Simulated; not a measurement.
# Thickness series of a Mo/GaN/ZrN junction, part 2 of 6

Wanted: T(E), the conductance and its decay constant for Mo/GaN/ZrN. The lower electrode is Mo bcc(001), the upper one ZrN rock salt(001); the barrier is GaN zinc blende(001) (Ga and N faces). In the first transport cell, after relaxation, the nearest pair of electrode and barrier is Mo–Ga at 2.81 Å, at a slant, at the lower face and Zr–N at 2.22 Å, at a slant, at the upper one. All share a net of side 3.184 Å, which strains the lower electrode by +1.1 %, the upper one by -2.1 % and the barrier by -1.0 %, against typed lattice constants near PBE's. The first steps treat the bulk electrodes alone.

PBE DFT, plane waves, PAW files (the session's first sound run).

So far: The structure; Layer spacing of the electrode, 2 atoms, electrode Mo bcc(001).

**3. The strained electrode, 4 atoms, electrode ZrN rock salt(001)**

System of this step: ZrN. The structure is tetragonal, space group I4/mmm (No. 139). Conventional cell: a = 3.184 Å, b = 3.184 Å, c = 4.668 Å, α = 90.00°, β = 90.00°, γ = 90.00°. N has 6 Zr at 2.25 to 2.33 Å nearest. Nearest to Zr lie 6 N at 2.25 to 2.33 Å. Farther neighbours and most contacts between anions are not listed.

The electrode is held to the junction's net and relaxed along the normal; its spacing is used for the ideal lead layers.

input.yaml

```yaml
crystal:
  lattice:
    - [3.184, 0.0, 0.0]
    - [0.0, 3.184, 0.0]
    - [0.0, 0.0, 4.6680008122]
  atoms:
    - { symbol: "N", position: [0.0, 0.0, 0.0] }
    - { symbol: Zr, position: [0.5, 0.5, 0.0] }
    - { symbol: "N", position: [0.5, 0.5, 0.5] }
    - { symbol: Zr, position: [0.0, 0.0, 0.5] }
kpoints:
  mp_grid: { grid: [10, 10, 7] }
scf:
  occupations: { method: fermi_dirac, width: 0.1 }
  max_iter: 150
hamiltonian:
  xc: pbe
relax:
  f_tol: 0.01
  max_steps: 40
  cell: { fix: [a, b, angles] }
```

Started as:

```console
> dft run input.yaml --threads 4 --pin off --max-ram 10240MiB --backend cpu --events-out ev --progress --plain --runs-dir out
```

Numbers of over 12 decimals in the logs are rounded to 6 here.

The program printed:

```text
[...]
Crystal: 4 atoms, lattice volume = 47.324 Å³
Basis set: ecut = 420 eV, 935 PW (Γ), exchange–correlation on 48×48×64 points (8 copies of the dense FFT grid, shifted against one another)
Bands: 21, of which v1, the nominal top of the filled ones, is band 17 counted from 1 (16 counted from 0)
Symmetry: 32 space group operations
[...]
k-points: 84 of 700
[...]
SCF iter   1: F=—  HF=-9142.562650 eV  |F-HF|=—  |Δ(HF+E_count)|=         —  Δρ=1.17e-3  dr2=4.69e-4  ethr=1.77e-3  ⟨swp⟩=4.5  Hψ=7390  notcnv=0
[...]
SCF iter   6: F=-9142.561437 eV  HF=-9142.561437 eV  |F-HF|=3.09e-10  |Δ(HF+E_count)|=   5.62e-9  Δρ=1.67e-6  dr2=1.05e-9  ethr=6.44e-11  ⟨swp⟩=1.3  Hψ=5593  notcnv=0
SCF 1 converged in 6 iterations: F = -9142.561437 eV  dr2 = 1.05e-9
[...]
relax step   1: F+E_penalty+E_count = -9142.56143657 eV  Δ(F+E_penalty+E_count) = +0.000e0 eV  max|allowed force component| = 5.411e-30 eV/Å  Δτ_max = 0.0000 Å  P = +7.281 GPa  Ω = 47.324 Å³  fix = [a, b, alpha, beta, gamma]  reactions: a +12.675, b +12.675 GPa  (6 SCF iters, dr2 threshold 1.00e-7 eV, accepted)
Crystal: 4 atoms, lattice volume = 46.912 Å³
[...]
SCF iter   5: F=-9142.566034 eV  HF=-9142.566034 eV  |F-HF|=9.69e-9  |Δ(HF+E_count)|=   2.90e-7  Δρ=7.41e-6  dr2=1.27e-8  ethr=1.18e-9  ⟨swp⟩=4.0  Hψ=6426  notcnv=0
SCF 2 converged in 5 iterations: F = -9142.566034 eV  dr2 = 1.27e-8
relax step   2: F+E_penalty+E_count = -9142.56603383 eV  Δ(F+E_penalty+E_count) = -4.597e-3 eV  max|allowed force component| = 6.483e-30 eV/Å  Δτ_max = 0.0000 Å  P = +9.460 GPa  Ω = 46.912 Å³  energy of the carried Pulay correction = +9.789e-4 eV  fix = [a, b, alpha, beta, gamma]  reactions: a +13.803, b +13.803 GPa  (5 SCF iters, dr2 threshold 4.00e-7 eV, accepted)
Crystal: 4 atoms, lattice volume = 46.986 Å³
[...]
SCF iter   4: F=-9142.566027 eV  HF=-9142.566027 eV  |F-HF|=5.72e-9  |Δ(HF+E_count)|=   7.52e-7  Δρ=1.69e-5  dr2=5.65e-8  ethr=1.18e-9  ⟨swp⟩=2.9  Hψ=7017  notcnv=0
SCF 3 converged in 4 iterations: F = -9142.566027 eV  dr2 = 5.65e-8
relax step   3: F+E_penalty+E_count = -9142.56602656 eV  Δ(F+E_penalty+E_count) = +7.270e-6 eV  max|allowed force component| = 2.293e-30 eV/Å  Δτ_max = 0.0000 Å  P = +9.053 GPa  Ω = 46.986 Å³  energy of the carried Pulay correction = +8.016e-4 eV  fix = [a, b, alpha, beta, gamma]  reactions: a +13.598, b +13.598 GPa  (4 SCF iters, dr2 threshold 4.00e-7 eV, accepted)
[...]
relax step   4: F+E_penalty+E_count = -9142.56527481 eV  Δ(F+E_penalty+E_count) = +7.518e-4 eV  max|allowed force component| = 1.035e-30 eV/Å  Δτ_max = 0.0000 Å  P = +9.028 GPa  Ω = 46.986 Å³  fix = [a, b, alpha, beta, gamma]  reactions: a +13.584, b +13.584 GPa  stress off target by 8.19e-2 GPa on what of the cell is left free  SCF on the basis re-selected at this cell (its energy is not comparable with the rows above)  (6 SCF iters)
[...]
relax step   5: F+E_penalty+E_count = -9142.56529472 eV  Δ(F+E_penalty+E_count) = -1.991e-5 eV  max|allowed force component| = 3.189e-29 eV/Å  Δτ_max = 0.0000 Å  P = +9.069 GPa  Ω = 46.979 Å³  energy of the carried Pulay correction = +1.797e-5 eV  fix = [a, b, alpha, beta, gamma]  reactions: a +13.604, b +13.604 GPa  (4 SCF iters, dr2 threshold 1.68e-8 eV, accepted)
[...]
SCF iter   5: F=-9142.565277 eV  HF=-9142.565277 eV  |F-HF|=1.27e-11  |Δ(HF+E_count)|=  3.67e-10  Δρ=2.78e-7  dr2=1.58e-11  ethr=1.00e-12  ⟨swp⟩=3.0  Hψ=7138  notcnv=0
SCF 6 converged in 5 iterations: F = -9142.565277 eV  dr2 = 1.58e-11
relax step   6: F+E_penalty+E_count = -9142.56527703 eV  Δ(F+E_penalty+E_count) = +1.769e-5 eV  max|allowed force component| = 2.401e-29 eV/Å  Δτ_max = 0.0000 Å  P = +9.069 GPa  Ω = 46.979 Å³  fix = [a, b, alpha, beta, gamma]  reactions: a +13.604, b +13.604 GPa  stress off target by 1.15e-3 GPa on what of the cell is left free  SCF on the basis re-selected at this cell (its energy is not comparable with the rows above)  (5 SCF iters)
[...]
SCF converged after 5 iterations
Free energy (F): -9142.565277 eV
[...]
Internal energy: -9142.520889 eV  (E = F + TS)
E sigma→0 (E₀):  -9142.543083 eV
Entropy (-TS):   -0.044388 eV (-11.097 meV/atom)
Fermi energy:    18.227987 eV
[...]
--- Stress (GPa, compression-positive) ---
       13.604225       0.000000       0.000000
        0.000000      13.604225       0.000000
        0.000000       0.000000      -0.001147
  P = ⅓ Tr σ = 9.0691 GPa (90.691 kbar)
--- Relaxed structure (4 steps of the walk, 4 accepted, 2 SCFs on fresh bases) ---
[...]
cell:  # Å, volume = 46.9786 Å³
    - [3.184, 0, 0.0]
    - [0, 3.184, 0.0]
    - [0.0, 0.0, 4.633973]
  atoms:
    - { symbol: N, position: [0, 0, 0.0] }
    - { symbol: Zr, position: [0.5, 0.5, 0.0] }
    - { symbol: N, position: [0.5, 0.5, 0.500000] }
    - { symbol: Zr, position: [0, 0, 0.500000] }
```

Elapsed: 7.1 s, on 4 threads of Arm Neoverse V1, shared host; peak memory 0.4 GiB.

Step by step:

```tsv
step	energy less that of the first step (eV)	largest force component (eV/Å)	pressure (GPa)	volume (Å³)
1	0.0000	0.0000	7.28	47.32
2	-0.0046	0.0000	9.46	46.91
3	-0.0046	0.0000	9.05	46.99
4*	-0.0038	0.0000	9.03	46.99
5	-0.0039	0.0000	9.07	46.98
6*	-0.0038	0.0000	9.07	46.98
```

Relaxation steps marked * repeat the geometry before them on a plane-wave basis chosen anew for their cell, so energy and pressure can jump there.

Forces are held to the 32 operations that the run works with; a distortion that breaks them can't arise in this run.

```tsv
conventional cell, symmetrised	before	after	change
a (Å)	3.184	3.184	+0.0 %
b (Å)	3.184	3.184	+0.0 %
c (Å)	4.668	4.634	-0.7 %
volume (Å³/atom)	11.83	11.74	-0.7 %
```

Final coordinates:

```xyz
4
Lattice="3.1840 0.0000 0.0000 0.0000 3.1840 0.0000 0.0000 0.0000 4.6340" Properties=species:S:1:pos:R:3 pbc="T T T"
N     0.0000    0.0000    0.0000
Zr    1.5920    1.5920    0.0000
N     1.5920    1.5920    2.3170
Zr    0.0000    0.0000    2.3170
```

This step gave:

```yaml
free_energy: -9142.5653 eV
fermi_energy: 18.23 eV
pressure: 9.069 GPa
```

**4. Relaxing the interfaces**

System of this step: Mo/GaN/ZrN. The cell holds 20 atoms: 4 Mo, 4 Ga, 8 N and 4 Zr. Its edges and angles: a = 3.184 Å, b = 3.184 Å, c = 39.333 Å, α = 90.0°, β = 90.0°, γ = 90.0°. Vacuum lies along c.

Tunnelling depends exponentially on distance, so the interfaces are relaxed first. A short slab in vacuum serves: only the barrier and the layers next to it are taken over, and later cells can add or drop layers in the barrier's middle. The dipole correction removes the field that unlike faces would set up across the vacuum.

input.yaml

```yaml
crystal:
  lattice:
    - [3.184, 0.0, 0.0]
    - [0.0, 3.184, 0.0]
    - [0.0, 0.0, 39.3334969492]
  atoms:
    - { symbol: Mo, position: [0.5, 0.5, 0.2033889845] }
    - { symbol: Mo, position: [0.0, 0.0, 0.2431286497] }
    - { symbol: Mo, position: [0.5, 0.5, 0.2828683149] }
    - { symbol: Mo, position: [0.0, 0.0, 0.3226079801] }
    - { symbol: Ga, position: [0.5, 0.5, 0.3653557592] }
    - { symbol: "N", position: [0.0, 0.5, 0.3944848804] }
    - { symbol: Ga, position: [0.0, 0.0, 0.4236140017] }
    - { symbol: "N", position: [0.5, 0.0, 0.452743123] }
    - { symbol: Ga, position: [0.5, 0.5, 0.4818722443] }
    - { symbol: "N", position: [0.0, 0.5, 0.5110013656] }
    - { symbol: Ga, position: [0.0, 0.0, 0.5401304868] }
    - { symbol: "N", position: [0.5, 0.0, 0.5692596081] }
    - { symbol: "N", position: [0.0, 0.0, 0.6185947759] }
    - { symbol: Zr, position: [0.5, 0.5, 0.6185947759] }
    - { symbol: "N", position: [0.5, 0.5, 0.6779335224] }
    - { symbol: Zr, position: [0.0, 0.0, 0.6779335224] }
    - { symbol: "N", position: [0.0, 0.0, 0.737272269] }
    - { symbol: Zr, position: [0.5, 0.5, 0.737272269] }
    - { symbol: "N", position: [0.5, 0.5, 0.7966110155] }
    - { symbol: Zr, position: [0.0, 0.0, 0.7966110155] }
kpoints:
  mp_grid: { grid: [8, 8, 1] }
scf:
  occupations: { method: fermi_dirac, width: 0.1 }
  max_iter: 150
hamiltonian:
  xc: pbe
efield:
  axis: 3
  dipole_correction: true
relax:
  f_tol: 0.04
  max_steps: 60
output:
  forces: true
```

The program printed:

```text
[...]
Crystal: 20 atoms, lattice volume = 398.757 Å³
Basis set: ecut = 420 eV, 7819 PW (Γ), exchange–correlation on 48×48×540 points (8 copies of the dense FFT grid, shifted against one another)
Bands: 118, of which v1, the nominal top of the filled ones, is band 98 counted from 1 (97 counted from 0)
Symmetry: 4 space group operations
[...]
k-points: 25 of 64
[...]
SCF iter   1: F=—  HF=-54774.611468 eV  |F-HF|=—  |Δ(HF+E_count)|=         —  Δρ=1.09e-2  dr2=2.19e1  ethr=1.77e-3  p=0.050 e·Å  D=2.25e-2 V/Å  ΔV_dip=-0.89 eV  dr2_dipole=3.00e1  V_vac-E_F(+/−)=3.02/3.89 eV  ⟨swp⟩=7.7  Hψ=12551  notcnv=0  defer=2
efield: sawtooth ramp at fractional position 0.9500 (placed from the atoms, in the widest stretch of the axis that holds none; the zero of the levels goes with the place), width 0.1000; the density the first Hamiltonian is built on has a dipole p = 0.050 e·Å; the dipole correction subtracts the counter field D = 2.25e-2 V/Å, which shifts the + side's vacuum level by -0.89 eV against the − side's; the planar-averaged density in the ramp window peaks in size at 1.6e-4 e/Å³
[...]
SCF iter   2: F=—  HF=-54774.500477 eV  |F-HF|=—  |Δ(HF+E_count)|=   1.11e-1  Δρ=1.11e-2  dr2=8.11e0  ethr=1.77e-3  p=0.097 e·Å  D=4.40e-2 V/Å  ΔV_dip=-1.73 eV  dr2_dipole=4.39e0  V_vac-E_F(+/−)=2.09/3.82 eV  ⟨swp⟩=2.7  Hψ=3927  notcnv=0  defer=32
[...]
SCF iter   8: F=-54774.385118 eV  HF=-54774.385120 eV  |F-HF|=1.48e-6  |Δ(HF+E_count)|=   5.47e-7  Δρ=1.42e-5  dr2=2.38e-6  ethr=2.04e-8  p=0.069 e·Å  D=3.14e-2 V/Å  ΔV_dip=-1.24 eV  dr2_dipole=7.12e-10  V_vac-E_F(+/−)=2.60/3.84 eV  ⟨swp⟩=4.0  Hψ=8930  notcnv=0
WARN: efield: at this solve's end the planar-averaged density reaches 6.97e-5 e/Å³ inside the ramp window [0.9246, 0.0754] (bound 1e-5 e/Å³); the window's nearer edge stands 5.03 Å from this solve's nearest atom along the axis. Its work functions, free energy, forces, stress, dipole, levels and responses can be off, and this figure does not tell by how much. A short vacuum, a low `basis.ecutwfc` or `basis.ecutrho_ratio` and negative occupations (`scf.occupations.method`) can put density there. See the manual's quickstart, § The vacuum guard
SCF 1 converged in 8 iterations: F = -54774.385118 eV  dr2 = 2.38e-6
[...]
relax step   1: F+E_penalty+E_count = -54774.38511807 eV  Δ(F+E_penalty+E_count) = +0.000e0 eV  max|allowed force component| = 4.441e0 eV/Å  Δτ_max = 0.0000 Å  (8 SCF iters, dr2 threshold 4.00e-5 eV, accepted)
[...]
SCF iter   1: F=—  HF=-54776.248403 eV  |F-HF|=—  |Δ(HF+E_count)|=         —  Δρ=1.26e-2  dr2=7.62e-1  ethr=3.85e-4  p=0.069 e·Å  D=3.14e-2 V/Å  ΔV_dip=-1.24 eV  dr2_dipole=7.56e-3  V_vac-E_F(+/−)=2.67/3.90 eV  ⟨swp⟩=1.2  Hψ=10577  notcnv=0  defer=22
efield: sawtooth ramp at fractional position 0.9500 (handed on by an earlier solve), width 0.1000; the density the first Hamiltonian is built on has a dipole p = 0.069 e·Å; the dipole correction subtracts the counter field D = 3.14e-2 V/Å, which shifts the + side's vacuum level by -1.24 eV against the − side's; the planar-averaged density in the ramp window peaks in size at 6.4e-5 e/Å³
[...]
SCF iter   2: F=—  HF=-54776.691810 eV  |F-HF|=—  |Δ(HF+E_count)|=   4.43e-1  Δρ=2.49e-2  dr2=4.93e0  ethr=3.85e-4  p=0.088 e·Å  D=3.97e-2 V/Å  ΔV_dip=-1.56 eV  dr2_dipole=5.16e-5  V_vac-E_F(+/−)=2.19/3.75 eV  ⟨swp⟩=4.1  Hψ=8834  notcnv=0  defer=30  recentre
[...]
SCF iter   8: F=-54776.113857 eV  HF=-54776.113879 eV  |F-HF|=2.22e-5  |Δ(HF+E_count)|=   1.02e-5  Δρ=2.54e-5  dr2=9.39e-6  ethr=5.10e-8  p=0.091 e·Å  D=4.12e-2 V/Å  ΔV_dip=-1.62 eV  dr2_dipole=1.49e-5  V_vac-E_F(+/−)=2.17/3.79 eV  ⟨swp⟩=3.0  Hψ=10949  notcnv=0
[...]
SCF 2 converged in 8 iterations: F = -54776.113857 eV  dr2 = 9.39e-6
relax step   2: F+E_penalty+E_count = -54776.11385718 eV  Δ(F+E_penalty+E_count) = -1.729e0 eV  max|allowed force component| = 3.040e0 eV/Å  Δτ_max = 0.1960 Å  (8 SCF iters, dr2 threshold 1.00e-4 eV, accepted)
SCF iter   1: F=—  HF=-54776.694450 eV  |F-HF|=—  |Δ(HF+E_count)|=         —  Δρ=8.84e-3  dr2=2.46e0  ethr=2.30e-3  p=0.091 e·Å  D=4.12e-2 V/Å  ΔV_dip=-1.62 eV  dr2_dipole=6.33e-1  V_vac-E_F(+/−)=2.17/3.79 eV  ⟨swp⟩=5.4  Hψ=7342  notcnv=0  defer=15
[...]
SCF iter  10: F=-54776.473775 eV  HF=-54776.473778 eV  |F-HF|=2.31e-6  |Δ(HF+E_count)|=   2.54e-5  Δρ=2.69e-5  dr2=4.06e-6  ethr=5.10e-8  p=0.083 e·Å  D=3.76e-2 V/Å  ΔV_dip=-1.48 eV  dr2_dipole=3.62e-7  V_vac-E_F(+/−)=2.32/3.80 eV  ⟨swp⟩=3.0  Hψ=10305  notcnv=0
[...]
SCF 3 converged in 10 iterations: F = -54776.473775 eV  dr2 = 4.06e-6
relax step   3: F+E_penalty+E_count = -54776.47377535 eV  Δ(F+E_penalty+E_count) = -3.599e-1 eV  max|allowed force component| = 1.146e0 eV/Å  Δτ_max = 0.1949 Å  (10 SCF iters, dr2 threshold 1.00e-4 eV, accepted)
[...]
relax step   4: F+E_penalty+E_count = -54776.49533923 eV  Δ(F+E_penalty+E_count) = -2.156e-2 eV  max|allowed force component| = 7.716e-1 eV/Å  Δτ_max = 0.1463 Å  (7 SCF iters, dr2 threshold 1.00e-4 eV, accepted)
[...]
relax step   5: F+E_penalty+E_count = -54776.56743541 eV  Δ(F+E_penalty+E_count) = -7.210e-2 eV  max|allowed force component| = 1.953e-1 eV/Å  Δτ_max = 0.0890 Å  (6 SCF iters, dr2 threshold 8.46e-5 eV, accepted)
[...]
relax step   6: F+E_penalty+E_count = -54776.57219771 eV  Δ(F+E_penalty+E_count) = -4.762e-3 eV  max|allowed force component| = 1.578e-1 eV/Å  Δτ_max = 0.0407 Å  (7 SCF iters, dr2 threshold 2.44e-6 eV, accepted)
[...]
relax step   7: F+E_penalty+E_count = -54776.57499836 eV  Δ(F+E_penalty+E_count) = -2.801e-3 eV  max|allowed force component| = 4.642e-2 eV/Å  Δτ_max = 0.0200 Å  (8 SCF iters, accepted)
SCF iter   1: F=—  HF=-54776.575154 eV  |F-HF|=—  |Δ(HF+E_count)|=         —  Δρ=3.82e-4  dr2=6.80e-3  ethr=1.49e-5  p=0.080 e·Å  D=3.64e-2 V/Å  ΔV_dip=-1.43 eV  dr2_dipole=1.01e-2  V_vac-E_F(+/−)=2.37/3.81 eV  ⟨swp⟩=2.0  Hψ=4903  notcnv=0  defer=36
[...]
SCF iter   6: F=-54776.575228 eV  HF=-54776.575228 eV  |F-HF|=1.32e-8  |Δ(HF+E_count)|=   6.39e-8  Δρ=3.75e-6  dr2=6.58e-8  ethr=5.10e-11  p=0.079 e·Å  D=3.58e-2 V/Å  ΔV_dip=-1.41 eV  dr2_dipole=1.67e-9  V_vac-E_F(+/−)=2.39/3.80 eV  ⟨swp⟩=5.9  Hψ=11194  notcnv=0
SCF 8 converged in 6 iterations: F = -54776.575228 eV  dr2 = 6.58e-8
relax step   8: F+E_penalty+E_count = -54776.57522790 eV  Δ(F+E_penalty+E_count) = -2.295e-4 eV  max|allowed force component| = 3.443e-2 eV/Å  Δτ_max = 0.0069 Å  (6 SCF iters, accepted)
SCF converged after 6 iterations
Free energy (F): -54776.575228 eV
[...]
Internal energy: -54776.378297 eV  (E = F + TS)
E sigma→0 (E₀):  -54776.476763 eV
Entropy (-TS):   -0.196931 eV (-9.847 meV/atom)
Fermi energy:    8.808373 eV
Dipole field:    D = 0.035806 V/Å  (p = 0.078904 e·Å, saw-weighted, corrected)
Work function:   Φ+ = 2.3949 eV   Φ− = 3.8033 eV
Levels:          The Fermi level and band energies are counted from a zero that moves with the ramp; work functions are not
[...]
--- Forces (eV/Å), atoms counted from 1 ---
  atom   1  Mo     0.00000000     0.00000000    -0.00313163
  atom   2  Mo     0.00000000     0.00000000     0.00471042
  atom   3  Mo     0.00000000     0.00000000    -0.00404271
  atom   4  Mo     0.00000000     0.00000000     0.00182096
  atom   5  Ga     0.00000000     0.00000000    -0.00614334
  atom   6  N      0.00000000     0.00000000    -0.00042746
  atom   7  Ga     0.00000000     0.00000000     0.01535670
  atom   8  N      0.00000000     0.00000000    -0.01164586
  atom   9  Ga     0.00000000     0.00000000     0.00940413
  atom  10  N      0.00000000     0.00000000    -0.00690736
  atom  11  Ga     0.00000000     0.00000000    -0.00109894
  atom  12  N      0.00000000     0.00000000     0.00614947
  atom  13  N      0.00000000     0.00000000     0.00809749
  atom  14  Zr     0.00000000     0.00000000    -0.00544329
  atom  15  N      0.00000000     0.00000000     0.01399432
  atom  16  Zr     0.00000000     0.00000000    -0.01553282
  atom  17  N      0.00000000     0.00000000     0.00453536
  atom  18  Zr     0.00000000     0.00000000    -0.03073464
  atom  19  N      0.00000000     0.00000000    -0.01329229
  atom  20  Zr     0.00000000     0.00000000     0.03443304
  max |Σ_I F_I| component: 1.02e-4 eV/Å
--- Relaxed structure (8 steps of the walk, 8 accepted, 0 SCFs on fresh bases) ---
  F+E_penalty+E_count = -54776.57522790 eV   max|allowed force component| = 3.443e-2 eV/Å
  atoms:
    - { symbol: Mo, position: [0.5, 0.5, 0.207785] }
    - { symbol: Mo, position: [0.0, 0.0, 0.241688] }
    - { symbol: Mo, position: [0.5, 0.5, 0.284376] }
    - { symbol: Mo, position: [0.0, 0.0, 0.319893] }
    - { symbol: Ga, position: [0.5, 0.5, 0.362745] }
    - { symbol: N, position: [0.0, 0.5, 0.393731] }
    - { symbol: Ga, position: [0.0, 0.0, 0.423083] }
    - { symbol: N, position: [0.5, 0.0, 0.452173] }
    - { symbol: Ga, position: [0.5, 0.5, 0.481596] }
    - { symbol: N, position: [0.0, 0.5, 0.510545] }
    - { symbol: Ga, position: [0.0, 0.0, 0.540102] }
    - { symbol: N, position: [0.5, 0.0, 0.569042] }
    - { symbol: N, position: [0.0, 0.0, 0.624437] }
    - { symbol: Zr, position: [0.5, 0.5, 0.608534] }
    - { symbol: N, position: [0.5, 0.5, 0.679418] }
    - { symbol: Zr, position: [0.0, 0.0, 0.678304] }
    - { symbol: N, position: [0.0, 0.0, 0.738374] }
    - { symbol: Zr, position: [0.5, 0.5, 0.739640] }
    - { symbol: N, position: [0.5, 0.5, 0.800627] }
    - { symbol: Zr, position: [0.0, 0.0, 0.795186] }
```

Run time: 5.1 min. Hardware: 4 threads; peak memory 1.8 GiB; 20 min of CPU time.

Relaxation path:

```tsv
step	energy less that of the first step (eV)	largest force component (eV/Å)
1	0.0000	4.4414
2	-1.7287	3.0405
3	-2.0887	1.1461
4	-2.1102	0.7716
5	-2.1823	0.1953
6	-2.1871	0.1578
7	-2.1899	0.0464
8	-2.1901	0.0344
```

The run keeps the 4 symmetry operations that it works with, so distortions that break them were not tested.

The atoms that moved most (Å):

```tsv
atom	dx	dy	dz	length
Zr14	0.000	0.000	-0.396	0.396
N13	0.000	0.000	0.230	0.230
Mo1	0.000	0.000	0.173	0.173
N19	0.000	0.000	0.158	0.158
Mo4	0.000	0.000	-0.107	0.107
Ga5	0.000	0.000	-0.103	0.103
Zr18	0.000	0.000	0.093	0.093
Mo3	0.000	0.000	0.059	0.059
```

Numbers from this step:

* free energy: -54776.5752 eV
* Fermi energy: 8.808 eV

The largest force component on a free atom ends at 0.034 eV/Å. At one or more of this run's solves the program warned of density in the dipole ramp over its bound, where dipole, forces and levels can be off.

(Part 2 of 6 ends here.)

[Logs are printed without paths, hosts, clocks, repeated set-up lines and the standing remarks that a program may print on its own settings, such as how far it seeks lower states.]

[Hosts, paths, dates, database ids (printed as entryN), source tags and the programs' standing remarks are cut or masked in the printed files.]
